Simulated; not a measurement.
# Simulated STM of Cu(110)-(2x1)-Sn surface alloy, part 4 of 4

What would an STM show on Cu(110)-(2x1)-Sn surface alloy at several biases?

Plane-wave DFT, LDA, built-in PAW (the session's first sound run).

So far, work function, upper face (eV): step 2 (relaxing the slab, LDA) 4.67; step 3 (band densities for the images, LDA) 4.68; step 4 (another functional: hamiltonian.xc = "r2scan") 4.54; step 5 (another functional: hamiltonian.xc = "rpbe") 4.28.

**7. A changed input: magnetization = {"spin_polarized": true}**

This step: plane-wave DFT, LDA, built-in PAW; Tersoff-Hamann images, but for the change named below.

Another changed input: it repeats the earlier run that gave the images with magnetization to spin_polarized: true; its output block differs too.

Contents of input.yaml:

```yaml
crystal:
  lattice:
    - [3.61, 0.0, 0.0]
    - [0.0, 5.1053109602, 0.0]
    - [0.0, 0.0, 22.5173109602]
  atoms:
    - { symbol: Cu, position: [0.0, 0.0, 0.3774873481], spin: 0.5 }
    - { symbol: Cu, position: [0.0, 0.5, 0.3774873481], spin: -2.0 }
    - { symbol: Cu, position: [0.5, 0.25, 0.4341694156], spin: 2.0 }
    - { symbol: Cu, position: [0.5, 0.75, 0.4341694156], spin: 0.5 }
    - { symbol: Cu, position: [0.0, 0.0, 0.4852009365], spin: -2.0 }
    - { symbol: Cu, position: [0.0, 0.5, 0.4869432111], spin: 2.0 }
    - { symbol: Cu, position: [0.5, 0.2461447551, 0.5421829715], spin: -2.0 }
    - { symbol: Cu, position: [0.5, 0.7538552449, 0.5421829715], spin: -0.5 }
    - { symbol: Cu, position: [0.0, 0.0, 0.5921890277], spin: 1.0 }
    - { symbol: Sn, position: [0.0, 0.5, 0.611303008], spin: -1.0 }
kpoints:
  mp_grid: { grid: [16, 12, 1] }
hamiltonian:
  xc: lda
scf:
  occupations: { method: fermi_dirac, width: 0.05 }
  convergence: { dr2_threshold: 1.0e-09 }
  n_extra_bands: 22
efield:
  axis: 3
  dipole_correction: true
  ramp_position: 0.97
  ramp_width: 0.06
output:
  band_densities: [{ e_range: [-1.0, 0] }, { e_range: [0, 1.0] }]
  write_potential: true
  write_density: true
  volumetric_format: npy
magnetization:
  spin_polarized: true
```

The run is started by

```bash
$ dft run input.yaml --threads 4 --pin off --max-ram 6144MiB --backend cpu --events-out ev --progress --plain --runs-dir out
```

Numbers of over 12 decimals in the logs are rounded to 6 here.

The program printed:

```text
Warning: the band count 115 (scf.n_extra_bands) hosts the net moment |M| = 1.5000 μB (N_el = 185) but caps the reachable moment at 2·n_bands − N_el = 45.0000 μB, below the 120 bands that the automatic rule leaves for it — a moment growing past the seed, or the majority channel's smearing tail, pins there with fewer empty majority states than that count leaves; raise or omit scf.n_extra_bands unless the cap is intended
[...]
Crystal: 10 atoms, lattice volume = 414.998 Å³
Basis set: ecut = 420 eV, 8079 PW (Γ)
Bands: 115, of which v1, the nominal top of the filled ones, is band 93 counted from 1 (92 counted from 0)
Symmetry: 2 space group operations
k-points: 63 of 192 (time reversal used)
[...]
Starting moments: Σ|m| = 13.5 μB on 10 of 10 sites
[...]
SCF iter   1: F=—  HF=-64883.366376 eV  |F-HF|=—  |Δ(HF+E_count)|=         —  Δρ=1.13e-1 (↑1.08e-1 ↓1.13e-1)  dr2=6.10e1  dr2_m=2.50e1  M=-0.210 μB ∫|m|=3.323 μB  β_m=0.30  ethr=3.10e-3  p=0.000 e·Å  D=1.18e-6 V/Å  ΔV_dip=-0.00 eV  dr2_dipole=9.50e-1  V_vac-E_F(+/−)=4.64/4.64 eV  ⟨swp⟩=10.0  Hψ=75162  notcnv=0  defer=598
[...]
spin=Collinear: LDOS preconditioning applied to the charge; magnetization (m = ρ↑ − ρ↓) channel mixes plain (no charge-response kernel on spin).
SCF iter   2: F=—  HF=-64875.725716 eV  |F-HF|=—  |Δ(HF+E_count)|=    7.64e0  Δρ=7.47e-2 (↑7.41e-2 ↓7.47e-2)  dr2=3.95e0  dr2_m=2.08e1  M=-0.112 μB ∫|m|=1.624 μB  β_m=0.30  ethr=3.10e-3  p=0.016 e·Å  D=6.93e-3 V/Å  ΔV_dip=-0.16 eV  dr2_dipole=7.92e-1  V_vac-E_F(+/−)=4.46/4.61 eV  ⟨swp⟩=3.0  Hψ=36279  notcnv=0  defer=1762  κ⁻¹=1.0e0(r=1)
[...]
SCF iter   6: F=—  HF=-64876.862172 eV  |F-HF|=—  |Δ(HF+E_count)|=   1.41e-1  Δρ=2.46e-2 (↑2.46e-2 ↓2.40e-2)  dr2=4.44e-2  dr2_m=2.23e0  M=-0.019 μB ∫|m|=0.544 μB  β_m=0.31  ethr=1.60e-4  p=0.004 e·Å  D=1.80e-3 V/Å  ΔV_dip=-0.04 eV  dr2_dipole=6.89e-4  V_vac-E_F(+/−)=4.63/4.67 eV  ⟨swp⟩=2.5  Hψ=21623  notcnv=0  defer=1913
[...]
spin-set hold released at iteration 6 (site moments contracting): the magnetisation degrees of freedom join the quasi-Newton model from the next iteration; the mixer history was flushed
SCF iter   7: F=—  HF=-64876.976287 eV  |F-HF|=—  |Δ(HF+E_count)|=   1.14e-1  Δρ=1.80e-2 (↑1.80e-2 ↓1.79e-2)  dr2=7.58e-3  dr2_m=1.23e0  M=-0.015 μB ∫|m|=0.421 μB  β_m=0.65  ethr=2.40e-5  p=0.004 e·Å  D=1.67e-3 V/Å  ΔV_dip=-0.04 eV  dr2_dipole=4.21e-4  V_vac-E_F(+/−)=4.64/4.68 eV  ⟨swp⟩=2.0  Hψ=19668  notcnv=0  defer=1913
density mixer auto → msr1: a metal under ldos (density of states about μ 0.72 of a free-electron gas's, 96 screened modes)
SCF iter   8: F=—  HF=-64877.198076 eV  |F-HF|=—  |Δ(HF+E_count)|=   2.22e-1  Δρ=5.60e-3 (↑5.60e-3 ↓5.52e-3)  dr2=2.82e-1  dr2_m=1.29e-3  M=0.000 μB ∫|m|=0.033 μB  β_m=0.46  ethr=4.10e-6  p=0.010 e·Å  D=4.40e-3 V/Å  ΔV_dip=-0.10 eV  dr2_dipole=2.72e-4  V_vac-E_F(+/−)=4.70/4.80 eV  ⟨swp⟩=3.4  Hψ=31787  notcnv=0  defer=1913
[...]
SCF iter  20: F=-64877.126858 eV  HF=-64877.126858 eV  |F-HF|=1.67e-10  |Δ(HF+E_count)|=   2.08e-9  Δρ=4.11e-8 (↑4.11e-8 ↓3.61e-8)  dr2=1.77e-11  dr2_m=7.96e-13  M=0.000 μB ∫|m|=0.000 μB  ethr=1.00e-12  p=0.008 e·Å  D=3.31e-3 V/Å  ΔV_dip=-0.07 eV  dr2_dipole=6.86e-13  V_vac-E_F(+/−)=4.68/4.75 eV  ⟨swp⟩=4.0  Hψ=35297  notcnv=0
SCF 1 converged in 20 iterations: F = -64877.126858 eV  dr2 = 1.77e-11
[...]
WARN: the starting moments were not kept: the SCF closed with an absolute magnetisation of 1.5e-6 μB, where they sum to 13.5 μB in size (10 sites). That is at most 0.1 of that sum. Measured as dr2_m measures the in/out step, that magnetisation stands 1.3e-13 eV from none, at or under the dr2_threshold of 1.0e-9 eV: it is no larger than a step whose dr2_m would equal this threshold. The system may hold no moment; this [...]
[...]
SCF converged after 20 iterations
Magnetization: 0.0000 μB (92.5000 up, 92.5000 down)
Absolute magnetization: 0.0000 μB (∫|ρ↑−ρ↓|, with the PAW one-centre terms)
[...]
Per-site moments (μB) at R_I (Å): [(-2.2604317768365424e-8, 1.000486), (1.2247381524634315e-8, 1.016669), (2.7017131802890995e-8, 1.003305), (4.807654226139887e-8, 1.003305), (3.8935200502514176e-8, 0.993747), (1.0933345693086736e-8, 1.016669), (9.72397649061876e-9, 1.003305), (3.443918140122875e-8, 1.003305), (-3.0138914453934095e-9, 0.993747), (1.5244129681122065e-8, 1.067833)]
Free energy (F): -64877.126858 eV
[...]
Internal energy: -64877.094251 eV  (E = F + TS)
E sigma→0 (E₀):  -64877.110555 eV
Entropy (-TS):   -0.032607 eV (-3.261 meV/atom)
Fermi energy:    1.681308 eV
Dipole field:    D = 0.003315 V/Å  (p = 0.007604 e·Å, saw-weighted, corrected)
Work function:   Φ+ = 4.6790 eV   Φ− = 4.7537 eV
[...]
--- Band table (eV; the first three rows and the last of 126) ---
  k-point 0 ↑: bands = [... 89 lower, 0.7962, 0.8451, 1.3452, 1.7292, 2.0284, 3.1642, 3.4008, 3.7392, ... 18 higher]
  k-point 1 ↑: bands = [... 89 lower, 0.4021, 1.1295, 1.3802, 1.4901, 2.4660, 3.1480, 3.4857, 3.7860, ... 18 higher]
  k-point 2 ↑: bands = [... 89 lower, 0.1705, 0.6512, 1.4248, 1.8638, 2.6403, 3.7204, 3.7268, 3.9165, ... 18 higher]
  k-point 62 ↓: bands = [... 89 lower, 0.3418, 0.7448, 1.1661, 1.3264, 1.6354, 2.0684, 3.0000, 3.2544, ... 18 higher]
--- Band densities, each state counted as filled ---
  window                                       electrons  max residual (eV)  cut levels
  e_range: [-1, 0]                   2.026042 + 2.026042             2.7e-6           0
  e_range: [0, 1]                    1.677083 + 1.677083             1.4e-4           0
```

Run time: 6.9 min. Hardware: 4 threads of Arm Neoverse V1, shared host; peak memory 5.5 GiB; 28 min of CPU time.

Numbers from this step:

```
energy at zero smearing                               : -64877.1106 eV
work function, upper face                             : 4.679 eV
work function, lower face                             : 4.754 eV
dipole along the normal                               : 0.007604 e·Å
decay constant at -1 V                                : 1.203 Å⁻¹
corrugation at -1 V, setpoint from 3 Å, polarised tip : 0.7978 Å
decay constant at +1 V                                : 1.149 Å⁻¹
corrugation at +1 V, setpoint from 3 Å, polarised tip : 0.8964 Å
step between the vacuum levels                        : -0.07465 eV
```

Tip height over the top atom over a1 and a2. Constant current at the density 2.415e-04 e/Å^3, sample bias -1 V.

Values in Å, 12 rows by 16 columns, each cell a mean:
```
2.83 2.82 2.80 2.76 2.70 2.64 2.59 2.55 2.54 2.56 2.61 2.67 2.72 2.77 2.81 2.83
2.92 2.91 2.89 2.85 2.79 2.73 2.68 2.63 2.62 2.65 2.69 2.75 2.81 2.86 2.90 2.92
3.07 3.06 3.03 2.99 2.94 2.88 2.83 2.78 2.77 2.80 2.84 2.90 2.96 3.01 3.05 3.06
3.18 3.17 3.14 3.10 3.05 2.99 2.94 2.90 2.89 2.91 2.96 3.02 3.07 3.12 3.15 3.17
3.27 3.26 3.23 3.19 3.15 3.09 3.04 3.00 2.99 3.01 3.05 3.11 3.16 3.21 3.24 3.26
3.30 3.29 3.26 3.23 3.18 3.12 3.07 3.03 3.02 3.04 3.09 3.14 3.20 3.24 3.27 3.29
3.28 3.27 3.24 3.21 3.16 3.10 3.05 3.01 3.00 3.02 3.07 3.12 3.18 3.22 3.26 3.27
3.22 3.21 3.18 3.15 3.10 3.04 2.99 2.94 2.93 2.96 3.00 3.06 3.11 3.16 3.20 3.21
3.10 3.09 3.06 3.02 2.97 2.91 2.86 2.81 2.80 2.83 2.87 2.93 2.99 3.04 3.07 3.09
2.98 2.97 2.94 2.90 2.85 2.79 2.73 2.69 2.68 2.70 2.75 2.81 2.87 2.92 2.96 2.97
2.85 2.84 2.81 2.77 2.72 2.66 2.61 2.56 2.55 2.58 2.62 2.68 2.74 2.79 2.83 2.85
2.80 2.79 2.76 2.72 2.67 2.61 2.56 2.52 2.51 2.53 2.58 2.64 2.69 2.74 2.78 2.80
```
Columns: a1 from 0 to 0.96; rows upwards: a2 from 0 to 0.944.

Tip height over the top atom over a1 and a2. Constant current at the density 3.634e-04 e/Å^3, sample bias +1 V.

Ten even steps from '0' (2.42 Å) to '9' (3.32 Å):
```
4333332211000000112233333
4444433222111111222334444
5555544433222222334445555
6666665544433334445566666
7777776655544445556677777
8888887766655556667788888
9999888777666666777888999
9999998877766667778899999
9999998887776677788899999
9999998877766667778899999
9999888777666666777888999
8888887766655556667788888
7777776655544445556677777
6666665544433334445566666
5555544433222222334445555
4444433222111111222334444
4333332211000000112233333
3333322110000000011223333
```
Columns: a1 from 0 to 0.96; rows upwards: a2 from 0 to 0.944.

| quantity | this run | earlier run | difference |
| --- | --- | --- | --- |
| work function, upper face (eV) | 4.679 | 4.679 | 6.4e-5 |
| work function, lower face (eV) | 4.754 | 4.754 | -6.0e-5 |
| dipole along the normal (e·Å) | 0.007604 | 0.007616 | -1.3e-5 |
| decay constant at -1 V (Å⁻¹) | 1.203 | 1.203 | -8.5e-6 |
| corrugation at -1 V, setpoint from 3 Å (Å) | 0.7978 | 0.7978 | -2.2e-8 |
| decay constant at +1 V (Å⁻¹) | 1.149 | 1.150 | -9.3e-6 |
| corrugation at +1 V, setpoint from 3 Å (Å) | 0.8964 | 0.8964 | 2.0e-6 |

Nothing in the table moves by 0.01 in its unit (for the dipole 0.5 % and 5e-5 e·Å). The run took 20 SCF cycles against 13.

**8. Results**

```yaml
work_function: 4.68 eV
filled_states_sample_bias_minus_0p3_v_setpoint_the_mean_density_at_3_a: corrugation 1.1 Å, highest over Sn
filled_states_sample_bias_minus_0p3_v_setpoint_the_mean_density_at_5_a: corrugation 0.35 Å, highest over Sn
filled_states_sample_bias_minus_1_v_setpoint_the_mean_density_at_3_a: corrugation 0.80 Å, highest over Sn
filled_states_sample_bias_minus_1_v_setpoint_the_mean_density_at_5_a: corrugation 0.33 Å, highest over Sn
filled_states_sample_bias_minus_2_v_setpoint_the_mean_density_at_3_a: corrugation 0.76 Å, highest over Sn
filled_states_sample_bias_minus_2_v_setpoint_the_mean_density_at_5_a: corrugation 0.33 Å, highest over Sn
empty_states_sample_bias_plus_0p3_v_setpoint_the_mean_density_at_3_a: corrugation 0.87 Å, highest over Sn
empty_states_sample_bias_plus_0p3_v_setpoint_the_mean_density_at_5_a: corrugation 0.33 Å, highest over Sn
empty_states_sample_bias_plus_1_v_setpoint_the_mean_density_at_3_a: corrugation 0.90 Å, highest over Sn
empty_states_sample_bias_plus_1_v_setpoint_the_mean_density_at_5_a: corrugation 0.42 Å, highest over Sn
empty_states_sample_bias_plus_2_v_setpoint_the_mean_density_at_3_a: corrugation 0.65 Å, highest over Sn
empty_states_sample_bias_plus_2_v_setpoint_the_mean_density_at_5_a: corrugation 0.26 Å, highest over Sn
```

In words: The bright spots lie over Sn in the filled states and over Sn in the empty states, with corrugations from 0.26 to 1.1 Å. Between 3 and 5 Å the density falls as exp(−2κz) with κ from 1.12 to 1.24 Å⁻¹, so the current drops by a factor of 9.5 to 12 per ångström. The Tersoff-Hamann model takes an s-wave tip and leaves out forces between tip and sample. The in-plane cell was held at the value typed in, not relaxed. Spin-orbit coupling is left out, which matters for the bands of elements this heavy.

[Logs are printed without paths, hosts, clocks, repeated set-up lines and the standing remarks that a program may print on its own settings, such as how far it seeks lower states.]

[Hosts, paths, dates, database ids (printed as entryN), source tags and the programs' standing remarks are cut or masked in the printed files.]
